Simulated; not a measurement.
# Simulated STM of 1T-CdBrI, 3 layers, AB

Wanted: filled- and empty-state images of 1T-CdBrI, 3 layers, AB.

Main program and level: unnamed code; plane-wave DFT, PBE-D4, built-in PAW, in the first sound run; inputs show where later runs differ.

## (1) Set-up

The cell holds 9 atoms: 3 I, 3 Cd and 3 Br. Cell: a = 4.200 Å, b = 4.200 Å, c = 57.579 Å, α = 90.0°, β = 90.0°, γ = 120.0°. Vacuum lies along c.

## (2) Relaxation

The starting cell is a guess, so the in-plane lattice and the atoms are relaxed first, with the slab cut off from its images along the normal.

Input file input.yaml:

```yaml
crystal:
  lattice:
    - [4.2, 0.0, 0.0]
    - [-2.1, 3.6373066959, 0.0]
    - [0.0, 0.0, 57.5792694552]
  atoms:
    - { symbol: I, position: [0.6666666667, 0.3333333333, 0.384687062] }
    - { symbol: Cd, position: [0.0, 0.0, 0.4082279043] }
    - { symbol: Br, position: [0.3333333333, 0.6666666667, 0.4239330703] }
    - { symbol: I, position: [0.0, 0.0, 0.4803769959] }
    - { symbol: Cd, position: [0.3333333333, 0.6666666667, 0.5039178381] }
    - { symbol: Br, position: [0.6666666667, 0.3333333333, 0.5196230041] }
    - { symbol: I, position: [0.6666666667, 0.3333333333, 0.5760669297] }
    - { symbol: Cd, position: [0.0, 0.0, 0.5996077719] }
    - { symbol: Br, position: [0.3333333333, 0.6666666667, 0.615312938] }
  periodic: [true, true, false]
kpoints:
  mp_grid: { grid: [8, 8, 1] }
hamiltonian:
  xc: pbe
  dispersion: d4
scf:
  occupations: { method: fermi_dirac, width: 0.05 }
  convergence: { dr2_threshold: 1.0e-09 }
relax:
  f_tol: 0.015
  max_steps: 90
  cell: {}
output:
  write_potential: true
  write_density: true
  volumetric_format: npy
```

The run is started by

```
$ dft run input.yaml --threads 4 --pin off --max-ram 12288MiB --backend cpu --events-out ev --progress --plain --runs-dir out
```

Numbers of over 12 decimals in the logs are rounded to 6 here.

The program printed:

```text
Warning: relax.cell: scf.convergence.dr2_threshold = 1e-9 eV is looser than the 1.66074829342e-10 eV advised for a relaxation that steers and ends on the stress (1e-10 eV for each atom of the cell: 9, times the square of relax.cell.stress_2d_tol = 0.05 N/m over 23.3 Å (the atoms' height at the walk's start and 5 Å past either face), 2.148e-2 GPa, over a crystal's default 0.05). What an SCF threshold leaves in a stress goes as its square root, and in the free energy as the threshold itself, and one threshold admits the most on a small cell: [figures from the program's tests cut] Set scf.convergence.dr2_threshold to 1.66074829342e-10 eV or tighter. [rest of the remark cut]
Engine: dft, aarch64-unknown-linux-gnu
Pseudopotentials: kind: paw
Pseudopotential: I, paw, valence charge 17, recommended cutoff 420 eV (normal), I.paw
Pseudopotential: Cd, paw, valence charge 20, recommended cutoff 420 eV (normal), Cd.paw
Pseudopotential: Br, paw, valence charge 7, recommended cutoff 420 eV (normal), Br.paw
Functional definition: PBE
  parameter kappa = 0.804
  parameter beta = 0.066725
  exchange = pbe_x(kappa = kappa, mu = beta*pi^2/3)
  correlation = pbe_c(beta = beta)
Crystal: 9 atoms, lattice volume = 879.621 Å³
Basis set: ecut = 420 eV, 16927 PW (Γ), exchange–correlation on 60×60×800 points (8 copies of the dense FFT grid, shifted against one another)
Bands: 80, of which v1, the nominal top of the filled ones, is band 66 counted from 1 (65 counted from 0)
Symmetry: 6 space group operations
Space group: P3m1 (ITA 156), of the structure as read, at distance tolerance 9.6e-5 Å
k-points: 10 of 64 (time reversal used)
Non-local potential: I, projectors of the file, l = 0: 2, l = 1: 2, l = 2: 2, l = 3: 2
Non-local potential: Cd, projectors of the file, l = 0: 3, l = 1: 2, l = 2: 2, l = 3: 1
Non-local potential: Br, projectors of the file, l = 0: 2, l = 1: 2, l = 2: 2
PAW form: soft (Blöchl's): semilocal exchange-correlation on the pseudo side does not see the compensation charge
PAW one-centre angular grid: I, 590 points (default); XC on 64 Gauss nodes
PAW one-centre angular grid: Cd, 590 points (default); XC on 64 Gauss nodes
PAW one-centre angular grid: Br, 110 points (default); XC on 64 Gauss nodes
Initial density: superposition of atomic densities (neutral atoms: chi_scale 0, normalization atom), corrected by the library's trained network
Initial wavefunctions: pseudopotential atomic-orbital guess
Functional: x = pbe(κ = 0.804, μ = 0.219515), c = pbe(β = 0.066725)
SCF iter   1: F=—  HF=-55655.984240 eV  |F-HF|=—  |Δ(HF+E_count)|=         —  Δρ=1.06e-3  dr2=3.66e-2  ethr=1.77e-3  ⟨swp⟩=19.1  Hψ=5884  notcnv=0  defer=30
preconditioner: auto → Resta (q_TF=auto, 1.989 Å⁻¹)  ε∞=1.8  [insulator: Δε(μ)=2.017 eV  Ē_g=12.145 eV  σ=0.050 eV  W_gap=1.00  n_scr=150 (ndim 8)  ℏωp=11.1 eV  f_vac=0.711  D(μ)=0.00/eV (n_scr^D=0)  ε∞_Penn≈1.8  vacuum switching on, ρ_ref=1.1e-2 e/Å³]
SCF iter   2: F=—  HF=-55655.989165 eV  |F-HF|=—  |Δ(HF+E_count)|=   4.92e-3  Δρ=5.67e-4  dr2=1.14e-2  ethr=2.78e-5  ⟨swp⟩=3.6  Hψ=2088  notcnv=0  defer=79
SCF iter   3: F=—  HF=-55655.987427 eV  |F-HF|=—  |Δ(HF+E_count)|=   1.74e-3  Δρ=2.71e-4  dr2=8.20e-4  ethr=8.61e-6  ⟨swp⟩=3.0  Hψ=1376  notcnv=0  defer=79
SCF iter   4: F=—  HF=-55655.987733 eV  |F-HF|=—  |Δ(HF+E_count)|=   3.06e-4  Δρ=1.13e-4  dr2=1.02e-4  ethr=6.21e-7  ⟨swp⟩=3.4  Hψ=1791  notcnv=0  defer=78
SCF iter   5: F=—  HF=-55655.987731 eV  |F-HF|=—  |Δ(HF+E_count)|=   1.55e-6  Δρ=3.70e-5  dr2=1.68e-5  ethr=7.72e-8  ⟨swp⟩=2.6  Hψ=1402  notcnv=0  defer=78
SCF iter   6: F=—  HF=-55655.987763 eV  |F-HF|=—  |Δ(HF+E_count)|=   3.13e-5  Δρ=1.25e-5  dr2=4.70e-6  ethr=1.27e-8  ⟨swp⟩=3.1  Hψ=1484  notcnv=0  defer=78
SCF iter   7: F=—  HF=-55655.987182 eV  |F-HF|=—  |Δ(HF+E_count)|=   5.80e-4  Δρ=5.57e-6  dr2=4.44e-7  ethr=3.56e-9  ⟨swp⟩=2.8  Hψ=1279  notcnv=0  defer=79
SCF iter   8: F=—  HF=-55655.987183 eV  |F-HF|=—  |Δ(HF+E_count)|=   4.14e-7  Δρ=2.40e-6  dr2=4.22e-8  ethr=3.36e-10  ⟨swp⟩=3.0  Hψ=1469  notcnv=0  defer=79
SCF iter   9: F=—  HF=-55655.987183 eV  |F-HF|=—  |Δ(HF+E_count)|=   1.52e-7  Δρ=5.12e-7  dr2=3.74e-9  ethr=3.20e-11  ⟨swp⟩=3.0  Hψ=1462  notcnv=0  defer=79
SCF iter  10: F=—  HF=-55655.987183 eV  |F-HF|=—  |Δ(HF+E_count)|=   1.07e-8  Δρ=2.11e-7  dr2=1.69e-9  ethr=1.00e-12  ⟨swp⟩=12.9  Hψ=6188  notcnv=0
SCF iter  11: F=-55655.987183 eV  HF=-55655.987183 eV  |F-HF|=1.75e-9  |Δ(HF+E_count)|=   1.62e-9  Δρ=8.09e-8  dr2=1.03e-10  ethr=1.00e-12  ⟨swp⟩=11.3  Hψ=4925  notcnv=0
SCF 1 converged in 11 iterations: F = -55655.987183 eV  dr2 = 1.03e-10
  greatest PAW one-centre occupation: 1.000 electrons in one spin orbital (limit 2), on the Cd atom at site 4 (counted from 0), in its partial waves of l = 0
relax step   1: F+E_penalty+E_count = -55655.98718299 eV  Δ(F+E_penalty+E_count) = +0.000e0 eV  max|allowed force component| = 3.286e0 eV/Å  Δτ_max = 0.0000 Å  P = +26.376 N/m  Ω = 879.621 Å³  fix = [c, alpha, beta]  reactions: c +0.000 N/m  (11 SCF iters, accepted)
Crystal: 9 atoms, lattice volume = 905.665 Å³
Basis set: ecut = 420 eV, 17659 PW (Γ), exchange–correlation on 60×60×800 points (8 copies of the dense FFT grid, shifted against one another)
Initial density: handed on by an earlier stage of this run
Initial wavefunctions: those handed on with the density
iter 1 solved again at ethr=5.34e-5 eV; its pass at ethr=3.10e-3 eV (dr2=7.04e-2 eV) is discarded
SCF iter   1: F=—  HF=-55658.499629 eV  |F-HF|=—  |Δ(HF+E_count)|=         —  Δρ=2.68e-3  dr2=6.84e-2  ethr=5.34e-5  ⟨swp⟩=6.9  Hψ=5077  notcnv=0  defer=5
preconditioner: auto → Resta (q_TF=auto, 1.979 Å⁻¹)  ε∞=1.8  [insulator: Δε(μ)=1.671 eV  Ē_g=11.839 eV  σ=0.050 eV  W_gap=1.00  n_scr=150 (ndim 8)  ℏωp=10.9 eV  f_vac=0.705  D(μ)=0.00/eV (n_scr^D=0)  ε∞_Penn≈1.8  vacuum switching on, ρ_ref=1.0e-2 e/Å³]
SCF iter   2: F=—  HF=-55658.491267 eV  |F-HF|=—  |Δ(HF+E_count)|=   8.36e-3  Δρ=1.37e-3  dr2=1.65e-2  ethr=5.18e-5  ⟨swp⟩=4.2  Hψ=1808  notcnv=0  defer=46
SCF iter   3: F=—  HF=-55658.490905 eV  |F-HF|=—  |Δ(HF+E_count)|=   3.62e-4  Δρ=6.88e-4  dr2=5.77e-3  ethr=1.25e-5  ⟨swp⟩=2.4  Hψ=1209  notcnv=0  defer=60
SCF iter   4: F=—  HF=-55658.490761 eV  |F-HF|=—  |Δ(HF+E_count)|=   1.44e-4  Δρ=1.57e-4  dr2=3.50e-4  ethr=4.37e-6  ⟨swp⟩=2.9  Hψ=1096  notcnv=0  defer=60
SCF iter   5: F=—  HF=-55658.490804 eV  |F-HF|=—  |Δ(HF+E_count)|=   4.29e-5  Δρ=5.75e-5  dr2=1.00e-4  ethr=2.65e-7  ⟨swp⟩=3.0  Hψ=1354  notcnv=0  defer=60
SCF iter   6: F=—  HF=-55658.490811 eV  |F-HF|=—  |Δ(HF+E_count)|=   7.95e-6  Δρ=2.93e-5  dr2=5.93e-6  ethr=7.60e-8  ⟨swp⟩=2.6  Hψ=959  notcnv=0  defer=60
[...]
relax step  11: F+E_penalty+E_count = -55660.60966724 eV  Δ(F+E_penalty+E_count) = -2.543e-2 eV  max|allowed force component| = 3.808e-2 eV/Å  Δτ_max = 0.1950 Å  P = +0.104 N/m  Ω = 850.243 Å³  energy of the carried Pulay correction = +1.975e-3 eV  fix = [c, alpha, beta]  reactions: c +0.000 N/m  (11 SCF iters, accepted)
relax step  12: F+E_penalty+E_count = -55660.61375299 eV  Δ(F+E_penalty+E_count) = -4.086e-3 eV  max|allowed force component| = 2.573e-2 eV/Å  Δτ_max = 0.0953 Å  P = +0.152 N/m  Ω = 846.937 Å³  energy of the carried Pulay correction = +2.204e-3 eV  fix = [c, alpha, beta]  reactions: c +0.000 N/m  (10 SCF iters, accepted)
relax step  13: F+E_penalty+E_count = -55660.60881783 eV  Δ(F+E_penalty+E_count) = +4.935e-3 eV  max|allowed force component| = 1.278e-1 eV/Å  Δτ_max = 0.0842 Å  P = +0.107 N/m  Ω = 855.002 Å³  energy of the carried Pulay correction = +1.647e-3 eV  fix = [c, alpha, beta]  (10 SCF iters, rejected (line search))
relax step  14: F+E_penalty+E_count = -55660.61443316 eV  Δ(F+E_penalty+E_count) = -6.802e-4 eV  max|allowed force component| = 2.557e-3 eV/Å  Δτ_max = 0.0261 Å  P = +0.016 N/m  Ω = 849.618 Å³  energy of the carried Pulay correction = +2.018e-3 eV  fix = [c, alpha, beta]  reactions: c +0.000 N/m  (9 SCF iters, accepted)
relax step  15: F+E_penalty+E_count = -55660.61453077 eV  Δ(F+E_penalty+E_count) = -9.761e-5 eV  max|allowed force component| = 1.913e-3 eV/Å  Δτ_max = 0.0179 Å  P = -0.002 N/m  Ω = 849.614 Å³  energy of the carried Pulay correction = +2.018e-3 eV  fix = [c, alpha, beta]  reactions: c -0.000 N/m  (8 SCF iters, accepted)
Initial wavefunctions: pseudopotential atomic-orbital guess (no wavefunctions were taken with the density)
iter 1 solved again at ethr=3.31e-6 eV; its pass at ethr=3.10e-3 eV (dr2=4.37e-3 eV) is discarded
SCF iter   1: F=—  HF=-55660.612678 eV  |F-HF|=—  |Δ(HF+E_count)|=         —  Δρ=3.37e-5  dr2=1.69e-6  ethr=3.31e-6  ⟨swp⟩=5.5  Hψ=7770  notcnv=0  defer=8
eigensolver tolerance schedule: the retry pair's looser diagonalisation over-reported the residual by 2579.91 of it (diagonalisation noise at an unbounded share of the residual, at the tolerance the schedule requests for it); recorded, not acted on — ethr = c·dr2/N_el stays at c = 1.0e-1
preconditioner: auto → Resta (q_TF=auto, 2.000 Å⁻¹)  ε∞=2.0  [insulator: Δε(μ)=1.868 eV  Ē_g=11.480 eV  σ=0.050 eV  W_gap=1.00  n_scr=138 (ndim 8)  ℏωp=11.3 eV  f_vac=0.656  D(μ)=0.00/eV (n_scr^D=0)  ε∞_Penn≈2.0  vacuum switching on, ρ_ref=9.6e-3 e/Å³]
SCF iter   2: F=—  HF=-55660.612688 eV  |F-HF|=—  |Δ(HF+E_count)|=   1.06e-5  Δρ=1.57e-5  dr2=5.81e-7  ethr=1.28e-9  ⟨swp⟩=4.9  Hψ=2718  notcnv=0  defer=5
SCF iter   3: F=—  HF=-55660.612689 eV  |F-HF|=—  |Δ(HF+E_count)|=   4.24e-7  Δρ=5.54e-6  dr2=3.68e-7  ethr=4.40e-10  ⟨swp⟩=2.7  Hψ=1183  notcnv=0  defer=5
SCF iter   4: F=—  HF=-55660.612689 eV  |F-HF|=—  |Δ(HF+E_count)|=   8.38e-9  Δρ=1.64e-6  dr2=3.69e-8  ethr=2.79e-10  ⟨swp⟩=3.1  Hψ=1145  notcnv=0  defer=5
SCF iter   5: F=-55660.612689 eV  HF=-55660.612689 eV  |F-HF|=8.44e-10  |Δ(HF+E_count)|=  6.98e-10  Δρ=4.14e-7  dr2=5.42e-10  ethr=1.00e-12  ⟨swp⟩=22.1  Hψ=7777  notcnv=0
SCF 16 converged in 5 iterations: F = -55660.612689 eV  dr2 = 5.42e-10
relax step  16: F+E_penalty+E_count = -55660.61268874 eV  Δ(F+E_penalty+E_count) = +1.842e-3 eV  max|allowed force component| = 1.944e-3 eV/Å  Δτ_max = 0.0000 Å  P = -0.008 N/m  Ω = 849.614 Å³  fix = [c, alpha, beta]  reactions: c -0.000 N/m  stress off target by 7.72e-3 N/m on what of the cell is left free  SCF on the basis re-selected at this cell (its energy is not comparable with the rows above)  (5 SCF iters)
basis re-selected at this cell: Δ(F+E_penalty+E_count) = +1.842e-3 eV, ΔP = -0.005 N/m vs the last step (what re-selecting the basis moved, of the pressure what is left beyond the Pulay correction that the steps carried, after the strain that the cell walked since its last selection, with what the two solves' SCF thresholds leave and, on support functions, any second-order correction that the steps lacked; it is no m [...]
WARN: The output density's exchange-correlation potential varies sharply where the density is thin. Do not read a vacuum level from v_tot or v_xc, or from such a field of the output density. On a cell that repeats whose density bears no net charge and no dipole along the vacuum's axis use v_es (v_loc + v_h of the components); under efield.dipole_correction with no amplitude use v_es + v_field, which holds any externa [...]
SCF converged after 5 iterations
Free energy (F): -55660.612689 eV
Harris-Foulkes:  -55660.612689 eV  (|F-HF|=8.44e-10)
Internal energy: -55660.612689 eV  (E = F + TS)
E sigma→0 (E₀):  -55660.612689 eV
Fermi energy:    -5.071153 eV
--- Per-component energies (eV) ---
  E_band       = -4328.834181
  E_kinetic    = 2478.972538
  E_local      = -845985.564050  (includes V_loc(G=0)·N_el)
  E_nonlocal   = 42.476818
  E_hartree    = 421701.518473
  E_xc         = -1704.554700
  E_vxc        = -1356.952289  (∫ρ·V_xc dr)
  E_paw        = -33442.356961  (= ΣΔE_a)
  E_vpaw       = -2910.800950  (= ΣTr[D̂ρ^β])
  E_aug_tail   = 0.000110  (compensation charges beyond the density's cutoff)
  E_ewald      = 401251.459330
  E_disp       = -2.564249  (pairwise vdW)
  E_smearing   = -0.000000  (= −TS)
  E_closure    = -0.000000  (closes the sum)
  Σ components = -55660.612689   (vs F -55660.612689, Δ=0.00e0)
--- Forces (eV/Å), atoms counted from 1 ---
  atom   1  I      0.00000000     0.00000000     0.00008315
  atom   2  Cd    -0.00000000     0.00000000    -0.00052349
  atom   3  Br     0.00000000    -0.00000000     0.00129052
  atom   4  I      0.00000000     0.00000000    -0.00113008
  atom   5  Cd    -0.00000000     0.00000000    -0.00113170
  atom   6  Br    -0.00000000    -0.00000000    -0.00011287
  atom   7  I      0.00000000     0.00000000    -0.00007613
  atom   8  Cd    -0.00000000     0.00000000     0.00194384
  atom   9  Br     0.00000000    -0.00000000    -0.00034089
  max |Σ_I F_I| component: 2.35e-6 eV/Å
--- 2D stress c σ (N/m, compression-positive) ---
       -0.007724       0.000000      -0.000000
        0.000000      -0.007724      -0.000000
       -0.000000      -0.000000      -0.000000
  P = ½ c Tr σ = -0.0077 N/m
--- Band table (eV; the first three rows and the last of 10) ---
  k-point 0: bands = [... 62 lower, -6.3584, -6.3584, -6.0173, -6.0173, -4.1494, -3.5651, -3.2247, -1.9814 (-1.9814°), ... 10 higher]
  k-point 1: bands = [... 62 lower, -6.7061, -6.5684, -6.4421, -6.1030, -3.6905, -3.2401, -2.9088, -1.4507 (-1.4507°), ... 10 higher]
  k-point 2: bands = [... 62 lower, -6.8861, -6.8490, -6.6085, -6.2747, -3.3682, -3.0917, -2.7292, -1.4826 (-1.4826°), ... 10 higher]
  k-point 9: bands = [... 62 lower, -7.3345, -7.0902, -7.0752, -6.6823, -3.4447, -3.1169, -2.8252, -0.6043, ... 10 higher]
  ° read free of the cell's end (the report's vacuum.weakly_bound_levels)
--- Relaxed structure (15 steps of the walk, 14 accepted, 1 SCFs on fresh bases) ---
  F+E_penalty+E_count = -55660.61268874 eV   max|allowed force component| = 1.944e-3 eV/Å   (the final SCF, on the basis selected at the relaxed cell)
  cell:  # Å, volume = 849.6142 Å³
    - [4.127742, 0.0, 0]
    - [-2.063871, 3.574729, 0]
    - [0, 0, 57.5792694552]
  atoms:
    - { symbol: I, position: [0.666667, 0.333333, 0.353718] }
    - { symbol: Cd, position: [-2.396531670564919e-17, 0, 0.384610] }
    - { symbol: Br, position: [0.333333, 0.666667, 0.411027] }
    - { symbol: I, position: [-1.2546674179936245e-17, 0, 0.468012] }
    - { symbol: Cd, position: [0.333333, 0.666667, 0.498833] }
    - { symbol: Br, position: [0.666667, 0.333333, 0.525313] }
    - { symbol: I, position: [0.666667, 0.333333, 0.593972] }
    - { symbol: Cd, position: [2.56195013788075e-17, 0, 0.624856] }
    - { symbol: Br, position: [0.333333, 0.666667, 0.651413] }
```

Run time: 6.1 min. Hardware: 4 threads of Arm Neoverse V1, shared host; peak memory 1.9 GiB; 24 min of CPU time.

The steps of the relaxation:

```
step  energy less that of the first step (eV)  largest force component (eV/Å)  volume (Å³)
   1                                   0.0000                          3.2857       879.62
   2                                  -2.5030                          1.8221       905.67
   3                                  -3.2500                          1.1926       915.28
   4                                  -3.6368                          0.6745       921.99
   5                                  -3.9205                          0.5221       911.07
   6                                  -4.1496                          0.3888       899.32
   7                                  -4.3137                          0.2042       891.79
   8                                  -4.4497                          0.1389       877.56
   9                                  -4.5410                          0.1047       865.77
  10                                  -4.5971                          0.0712       856.11
  11                                  -4.6225                          0.0381       850.24
  12                                  -4.6266                          0.0257       846.94
  13                                  -4.6216                          0.1278       855.00
  14                                  -4.6273                          0.0026       849.62
  15                                  -4.6273                          0.0019       849.61
 16*                                  -4.6255                          0.0019       849.61
```

Relaxation steps marked * repeat the geometry before them on a plane-wave basis chosen anew for their cell, so energy and pressure can jump there. Relaxation step 13 was tried and not accepted.

Forces are held to the 6 operations that the run works with; a distortion that breaks them can't arise in this run.

```
cell as run  before  after  change
      a (Å)   4.200  4.128  -1.7 %
      b (Å)   4.200  4.128  -1.7 %
```

The atoms that moved most (Å, along periodic axes as changes of fractional coordinates times the final cell, across vacuum about the mean position):

```
atom     dx     dy      dz  length
 Br9  0.000  0.000   2.079   2.079
  I1  0.000  0.000  -1.783   1.783
 Cd8  0.000  0.000   1.454   1.454
 Cd2  0.000  0.000  -1.360   1.360
  I7  0.000  0.000   1.031   1.031
 Br3  0.000  0.000  -0.743   0.743
  I4  0.000  0.000  -0.712   0.712
 Br6  0.000  0.000   0.328   0.328
```

Numbers from this step:

```
gap on the k-mesh : 1.868 eV
```

The lattice constant a goes from 4.200 to 4.128 Å.

(Part 1 of 4 ends here.)

[Logs are printed without paths, hosts, clocks, repeated set-up lines and the standing remarks that a program may print on its own settings, such as how far it seeks lower states.]

[Hosts, paths, dates, database ids (printed as entryN), source tags and the programs' standing remarks are cut or masked in the printed files.]
